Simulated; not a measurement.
# CH2 on Pt(100), bridge start, 2x2 cell: work function, bands and core levels

Aim: how the adsorbate changes the work function, the valence spectrum and the core levels in CH2 on Pt(100), bridge start, 2x2 cell. Spin–orbit coupling is left out of the bands throughout.

Calculated with an electronic-structure code; DFT, PBE, plane-wave PAW, scalar-relativistic; PAW set soft_1.

### Step 1. The starting structure

The cell holds 5 atoms: 5 Pt. Cell: a = 2.807 Å, b = 2.807 Å, c = 22.940 Å, α = 90.0°, β = 90.0°, γ = 90.0°. It derives from Pt. Vacuum lies along c.

### Step 2. The clean face

The clean face is the reference for what the added atoms change.

The input, input.yaml:

```yaml
crystal:
  lattice:
    - [2.8072139213, 0.0, 0.0]
    - [0.0, 2.8072139213, 0.0]
    - [0.0, 0.0, 22.94]
  atoms:
    - { symbol: Pt, position: [0.0, 0.0, 0.673060157] }
    - { symbol: Pt, position: [0.5, 0.5, 0.586530078] }
    - { symbol: Pt, position: [0.0, 0.0, 0.5] }
    - { symbol: Pt, position: [0.5, 0.5, 0.413469922] }
    - { symbol: Pt, position: [0.0, 0.0, 0.326939843] }
kpoints:
  mp_grid: { grid: [14, 14, 1] }
scf:
  occupations: { method: fermi_dirac, width: 0.05 }
  n_extra_bands: 12
hamiltonian:
  xc: pbe
  pseudopotentials: { kind: paw, paw: { folder: soft_1 } }
output:
  forces: true
  write_potential: true
  volumetric_format: []
  dos:
    projected: true
    de: 0.05
    e_range: [-30, 12]
    method: { smearing: { sigma: 0.1, scheme: gaussian } }
efield:
  axis: 3
  dipole_correction: true
relax:
  f_tol: 0.03
  max_steps: 50
  constraints: [{ sites: [2, 3, 4] }]
```

Command:

```sh
$ dft run input.yaml --threads 8 --pin off --max-ram 40960MiB --backend cuda --events-out ev --progress --plain --runs-dir out
```

Numbers of over 12 decimals in the logs are rounded to 6 here.

The log of the run:

```text
The last accepted step is kept in <dir> (removed where the run ends without a failure and the disk answers)
scf.n_extra_bands = 12 over 45 filled bands (N_el = 90.0): the run solves 57 bands
Engine: dft, aarch64-unknown-linux-gnu
Pseudopotentials: kind: paw
Pseudopotential: Pt, paw, valence charge 18, recommended cutoff 420 eV (normal), soft_1/Pt.paw
Functional definition: PBE
  parameter kappa = 0.804
  parameter beta = 0.066725
  exchange = pbe_x(kappa = kappa, mu = beta*pi^2/3)
  correlation = pbe_c(beta = beta)
[...]
Crystal: 5 atoms, lattice volume = 180.778 Å³
Basis set: ecut = 420 eV, 3585 PW (Γ), exchange–correlation on 40×40×320 points (8 copies of the dense FFT grid, shifted against one another)
Bands: 57, of which v1, the nominal top of the filled ones, is band 45 counted from 1 (44 counted from 0)
Symmetry: 8 space group operations
k-points: 36 of 196
Non-local potential: Pt, projectors of the file, l = 0: 3, l = 1: 2, l = 2: 2, l = 3: 1
PAW form: soft (Blöchl's): semilocal exchange-correlation on the pseudo side does not see the compensation charge
PAW one-centre angular grid: Pt, 590 points (default); XC on 64 Gauss nodes
Initial density: superposition of atomic densities (neutral atoms: chi_scale 0, normalization atom)
Initial wavefunctions: pseudopotential atomic-orbital guess
[...]
Functional: x = pbe(κ = 0.804, μ = 0.219515), c = pbe(β = 0.066725)
SCF iter   1: F=—  HF=-62623.520063 eV  |F-HF|=—  |Δ(HF+E_count)|=         —  Δρ=5.98e-2  dr2=1.10e1  ethr=3.10e-3  p=0.000 e·Å  D=1.26e-13 V/Å  ΔV_dip=-0.00 eV  dr2_dipole=3.05e-7  V_vac-E_F(+/−)=4.72/4.72 eV  ⟨swp⟩=7.6  Hψ=8549  notcnv=0  defer=25
efield: sawtooth ramp at fractional position 0.9500 (placed from the atoms, in the widest stretch of the axis that holds none; the zero of the levels goes with the place), width 0.1000; the density the first Hamiltonian is built on has a dipole p = 0.000 e·Å; the dipole correction subtracts the counter field D = 1.26e-13 V/Å, which shifts the + side's vacuum level by -0.00 eV against the − side's; the planar-averaged density in the ramp window peaks in size at 3.9e-6 e/Å³
preconditioner: auto → LDOS  [metal: Δε(μ)=0.017 eV  Ē_g=8.151 eV  σ=0.050 eV  W_gap=0.09  n_scr=44 (ndim 8)  ℏωp=19.5 eV  f_vac=0.512  D(μ)=7.82/eV (n_scr^D=72)  β→1.0]
SCF iter   2: F=—  HF=-62623.180917 eV  |F-HF|=—  |Δ(HF+E_count)|=   3.39e-1  Δρ=4.90e-2  dr2=5.05e0  ethr=3.10e-3  p=0.000 e·Å  D=1.89e-5 V/Å  ΔV_dip=-0.00 eV  dr2_dipole=2.12e-6  V_vac-E_F(+/−)=5.84/5.84 eV  ⟨swp⟩=3.0  Hψ=5258  notcnv=0  defer=139
[...]
SCF iter   8: F=-62621.733876 eV  HF=-62621.733890 eV  |F-HF|=1.47e-5  |Δ(HF+E_count)|=   2.16e-5  Δρ=7.12e-5  dr2=1.68e-5  ethr=2.50e-8  p=0.000 e·Å  D=3.49e-8 V/Å  ΔV_dip=-0.00 eV  dr2_dipole=9.02e-12  V_vac-E_F(+/−)=5.69/5.69 eV  ⟨swp⟩=18.7  Hψ=21794  notcnv=0
SCF 1 converged in 8 iterations: F = -62621.733876 eV  dr2 = 1.68e-5
  greatest PAW one-centre occupation: 1.000 electrons in one spin orbital (limit 2), on the Pt atom at site 2 (counted from 0), in its partial waves of l = 0
relax step   1: F+E_penalty+E_count = -62621.73387579 eV  Δ(F+E_penalty+E_count) = +0.000e0 eV  max|allowed force component| = 3.383e-1 eV/Å  Δτ_max = 0.0000 Å  (8 SCF iters, dr2 threshold 2.25e-5 eV, accepted)
[...]
SCF iter   1: F=—  HF=-62621.764649 eV  |F-HF|=—  |Δ(HF+E_count)|=         —  Δρ=1.26e-2  dr2=3.31e0  ethr=3.10e-3  p=0.000 e·Å  D=7.48e-6 V/Å  ΔV_dip=-0.00 eV  dr2_dipole=1.58e0  V_vac-E_F(+/−)=5.64/5.64 eV  ⟨swp⟩=4.1  Hψ=4727  notcnv=0  defer=152
efield: sawtooth ramp at fractional position 0.9500 (handed on by an earlier solve), width 0.1000; the density the first Hamiltonian is built on has a dipole p = 0.000 e·Å; the dipole correction subtracts the counter field D = 7.48e-6 V/Å, which shifts the + side's vacuum level by -0.00 eV against the − side's; the planar-averaged density in the ramp window peaks in size at 1.3e-5 e/Å³
preconditioner: auto → LDOS  [metal: Δε(μ)=0.009 eV  Ē_g=8.508 eV  σ=0.050 eV  W_gap=0.04  n_scr=44 (ndim 8)  ℏωp=19.5 eV  f_vac=0.516  D(μ)=9.28/eV (n_scr^D=82)  β→1.0]
[...]
SCF 2 converged in 8 iterations: F = -62621.723965 eV  dr2 = 1.39e-6
[...]
relax step   2: F+E_penalty+E_count = -62621.72396546 eV  Δ(F+E_penalty+E_count) = +9.910e-3 eV  max|allowed force component| = 5.329e-1 eV/Å  Δτ_max = 0.1629 Å  (8 SCF iters, dr2 threshold 7.15e-6 eV, rejected (line search))
[...]
SCF 3 converged in 10 iterations: F = -62621.743976 eV  dr2 = 1.37e-8
relax step   3: F+E_penalty+E_count = -62621.74397649 eV  Δ(F+E_penalty+E_count) = -1.010e-2 eV  max|allowed force component| = 4.254e-2 eV/Å  Δτ_max = 0.0757 Å  (10 SCF iters, accepted)
[...]
SCF 4 converged in 6 iterations: F = -62621.744106 eV  dr2 = 8.57e-8
relax step   4: F+E_penalty+E_count = -62621.74410617 eV  Δ(F+E_penalty+E_count) = -1.297e-4 eV  max|allowed force component| = 9.934e-4 eV/Å  Δτ_max = 0.0058 Å  (6 SCF iters, accepted)
[...]
SCF converged after 6 iterations
Free energy (F): -62621.744106 eV
Harris-Foulkes:  -62621.744106 eV  (|F-HF|=1.81e-8)
Internal energy: -62621.662939 eV  (E = F + TS)
E sigma→0 (E₀):  -62621.703523 eV
Entropy (-TS):   -0.081167 eV (-16.233 meV/atom)
Fermi energy:    6.376264 eV
Dipole field:    D = 0.000660 V/Å  (p = 0.000659 e·Å, saw-weighted, corrected)
Work function:   Φ+ = 5.6750 eV   Φ− = 5.6902 eV
Levels:          The Fermi level and band energies are counted from a zero that moves with the ramp; work functions are not
--- Per-component energies (eV) ---
  E_band       = -2132.661043
  E_kinetic    = 2978.142664
  E_local      = -125342.366712  (includes V_loc(G=0)·N_el)
  E_nonlocal   = 1019.280446
  E_hartree    = 61074.908434
  E_xc         = -1157.109768
  E_vxc        = -1350.571375  (∫ρ·V_xc dr)
  E_paw        = -47418.850399  (= ΣΔE_a)
  E_vpaw       = -1587.014430  (= ΣTr[D̂ρ^β])
  E_aug_tail   = 0.005812  (compensation charges beyond the density's cutoff)
  E_efield     = 0.000000  (sawtooth field / dipole correction)
  E_vefield    = 0.001041  (∫n·V_field dr)
  E_ewald      = 46224.326585
  E_smearing   = -0.081167  (= −TS)
  E_closure    = -0.000000  (closes the sum)
  Σ components = -62621.744106   (vs F -62621.744106, Δ=0.00e0)
--- Forces (eV/Å), atoms counted from 1 ---
  atom   1  Pt     0.00000000     0.00000000     0.00063147
  atom   2  Pt     0.00000000     0.00000000     0.00099338
  atom   3  Pt     0.00000000     0.00000000    -0.11930265
  atom   4  Pt    -0.00000000     0.00000000    -0.21073739
  atom   5  Pt     0.00000000     0.00000000     0.32845074
  max |Σ_I F_I| component: 3.56e-5 eV/Å
--- Band table (eV; the first three rows and the last of 36) ---
  k-point 0: bands = [... 41 lower, 5.3736, 5.8623, 6.0449, 6.0449, 6.4091, 6.5098, 6.6915, 6.6915, ... 8 higher]
  k-point 1: bands = [... 41 lower, 5.4579, 5.5901, 5.7034, 6.2290, 6.2954, 6.3326, 6.4320, 6.7273, ... 8 higher]
  k-point 2: bands = [... 41 lower, 5.2836, 5.3980, 5.5028, 6.1281, 6.1514, 6.4758, 6.4795, 6.7166, ... 8 higher]
  k-point 35: bands = [... 41 lower, 6.8093, 6.8856, 7.3593, 7.4384, 9.3553, 9.3553, 11.6413, 11.6413, ... 8 higher]
--- Relaxed structure (4 steps of the walk, 3 accepted, 0 SCFs on fresh bases) ---
  F+E_penalty+E_count = -62621.74410617 eV   max|allowed force component| = 9.934e-4 eV/Å
  atoms:
    - { symbol: Pt, position: [0, 0.0, 0.670016] }
    - { symbol: Pt, position: [0.5, 0.5, 0.585752] }
    - { symbol: Pt, position: [0.0, 0.0, 0.500000] }
    - { symbol: Pt, position: [0.5, 0.5, 0.413470] }
    - { symbol: Pt, position: [0.0, 0.0, 0.326939843] }
```

Elapsed: 4.5 s, on 1 × NVIDIA GB200 with 8 threads of Arm Neoverse V2, shared host; peak memory 1.2 GiB; 11 s of CPU time.

The steps of the relaxation:

```
step  energy less that of the first step (eV)  largest force component (eV/Å)
   1                                   0.0000                          0.3383
   2                                   0.0099                          0.5329
   3                                  -0.0101                          0.0425
   4                                  -0.0102                          0.0010
```

Relaxation step 2 was tried and not accepted.

Forces are held to the 8 operations that the run works with; a distortion that breaks them can't arise in this run.

The atoms that moved most (Å):

```
atom     dx     dy      dz  length
 Pt1  0.000  0.000  -0.070   0.070
 Pt2  0.000  0.000  -0.018   0.018
```

Final coordinates:

```xyz
5
Lattice="2.8072 0.0000 0.0000 0.0000 2.8072 0.0000 0.0000 0.0000 22.9400" Properties=species:S:1:pos:R:3
Pt    0.0000    0.0000   15.3702
Pt    1.4036    1.4036   13.4371
Pt    0.0000    0.0000   11.4700
Pt    1.4036    1.4036    9.4850
Pt    0.0000    0.0000    7.5000
```

This step gave:

```yaml
free_energy: -62621.7441 eV
energy_at_zero_smearing: -62621.7035 eV
smearing_term_ts: 0.08117 eV
fermi_energy: 6.376 eV
symmetry_operations: 8
zero_of_energy: Fermi level
share_of_occupied_states_in_no_projected_shell: 0.013 of the occupied states in the window
dos_at_the_fermi_level: 10.00 states/eV/cell
work_function_upper_face: 5.674 eV
work_function_lower_face: 5.690 eV
```

The planar mean, electrostatic potential oscillates, so the rows of the table below give means over windows of 2.01 Å about each position, cut where the curve ends. Its maxima inside the range that stand out by 2 % of the span (Å: eV): 8.5: -2.15, 10.5: -2.46, 12.5: -2.75, 14.3: -3.20. Its minima: 7.5: -18.5, 9.5: -19.0, 11.5: -19.1, 13.5: -19.0, 15.3: -18.7.

From the Fermi level. Table of planar mean, electrostatic potential by z; means over each step:

```
z (Å)  planar mean, electrostatic potential (eV)
 1.00                                       5.69
 3.01                                       5.69
 5.02                                       5.51
 7.03                                      -8.33
 9.04                                      -11.2
11.05                                      -11.5
13.06                                      -11.6
15.07                                      -11.1
17.08                                       3.96
19.09                                       5.67
21.10                                       5.67
```

The spectra weight each projected shell by its atomic cross section (Dirac–Hartree–Slater) and angular factor, for unpolarised light with the analyser at 90° from the beam. Broadening, on top of any smearing of the DOS itself: a Gaussian of 0.3 eV and a Lorentzian of 0.2 eV plus 0.08 times the binding energy (full widths), Fermi edge at 300 K. Each atom is damped by exp[−depth/(λ cos θ)], θ = 45° from the normal, λ from the universal curve. Curves are cut 10 eV under the photon energy, above any shell that the free atom's threshold puts out of reach, or at the lower edge of the window: 11.2 eV at 21.2 eV, 11.2 eV at 60 eV, 11.2 eV at 900 eV, 11.2 eV at 1486.7 eV and 11.2 eV at 8047.8 eV. Dipole terms alone, which is rough above 3 keV; no background, satellites or final-state effects.

Share of each shell in the spectrum's area (%), by photon energy:

```
shell  21.2 eV  60 eV  900 eV  1486.7 eV  8047.8 eV
Pt 6s      0.2    0.1     1.4        1.4        4.7
Pt 5d     99.7   99.9    98.5       98.6       95.2
```

Cross sections used, in Mb an electron:

```
shell  21.2 eV  60 eV  900 eV  1486.7 eV  8047.8 eV
Pt 6s    0.067  0.011  5.8e-4     2.6e-4     1.4e-5
Pt 5d      3.6    1.1  0.0049     0.0022     3.4e-5
```

At the Fermi level the DOS is 10.00 states/eV a cell, and on the broadened curves Pt 5d holds 94 % of the total there.

[end of part 1 of 4]

[Logs are printed without paths, hosts, clocks, repeated set-up lines and the standing remarks that a program may print on its own settings, such as how far it seeks lower states.]

[Hosts, paths, dates, database ids (printed as entryN), source tags and the programs' standing remarks are cut or masked in the printed files.]

[Maps of the electrostatic potential energy from the program leave out the sawtooth potential of an applied field or a dipole correction, so their vacuum need not be flat; work functions include it.]
